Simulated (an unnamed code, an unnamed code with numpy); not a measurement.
Entries from a set of simulations; values are calculated unless marked as measured.

```cif
data_gap
_symmetry_space_group_name_H-M 'F-43m'
_symmetry_Int_Tables_number 216
_cell_length_a 5.4516
_cell_length_b 5.4516
_cell_length_c 5.4516
_cell_angle_alpha 90.000
_cell_angle_beta 90.000
_cell_angle_gamma 90.000
_cell_volume 162.02
loop_
_atom_site_label
_atom_site_type_symbol
_atom_site_symmetry_multiplicity
_atom_site_Wyckoff_symbol
_atom_site_fract_x
_atom_site_fract_y
_atom_site_fract_z
_atom_site_occupancy
P1 P 4 a 0.00000 0.00000 0.00000 1
Ga1 Ga 4 d 0.25000 0.25000 0.75000 1
_calc_subject 'GaP: band edges, effective masses and transport'
_calc_method 'DFT r2SCAN, scalar-relativistic, plane waves, PAW; PAW set soft_1'
_calc_program 'unnamed code and the unnamed code with numpy post-processing'
_calc_settings_of_one_run 'cutoff 500 eV, 8×8×8 k-mesh, fixed occupations, PAW set soft 1'
_calc_cost '7 runs, 32 s in all on 8 threads of Intel Xeon at 2.50GHz (Skylake/Cascade Lake), shared host (the runs of this entry)'
_calc_notes 'The valence top is 3-fold degenerate, so holes have several branches whose masses depend on direction. Spin–orbit coupling, left out here, would split a branch off, which lowers the hole density of states and the p-type Seebeck coefficient. Semilocal functionals usually give gaps that are too small, and light masses that are too light along with them. Spin–orbit coupling is left out, which can shift and split bands of the heavier elements.'
_calc_gap '1.846 eV, indirect'
_calc_valence_band_maximum 'Γ'
_calc_conduction_band_minimum 'Γ–X at 0.85'
_calc_electron_masses_m '0.225, 0.225, 1.03'
_calc_electron_valleys '6'
_calc_hole_masses_along_100_from_the_top_branch_down_m '0.368, 0.368, 0.126'
_calc_hole_masses_along_111_from_the_top_branch_down_m '0.859, 0.859, 0.0904'
_calc_seebeck_coefficient_at_300_k_n_type_1e19_cm_minus3_x_y_z '-328, -328, -328 µV/K'
_calc_seebeck_coefficient_at_300_k_p_type_1e19_cm_minus3_x_y_z '352, 352, 352 µV/K'
```

[Launcher and loader lines and one remark on files are left out of these logs.]

[Logs are printed without paths, hosts, clocks, repeated set-up lines and the standing remarks that a program may print on its own settings, such as how far it seeks lower states.]

[Hosts, paths, dates, database ids (printed as entryN), source tags and the programs' standing remarks are cut or masked in the printed files.]
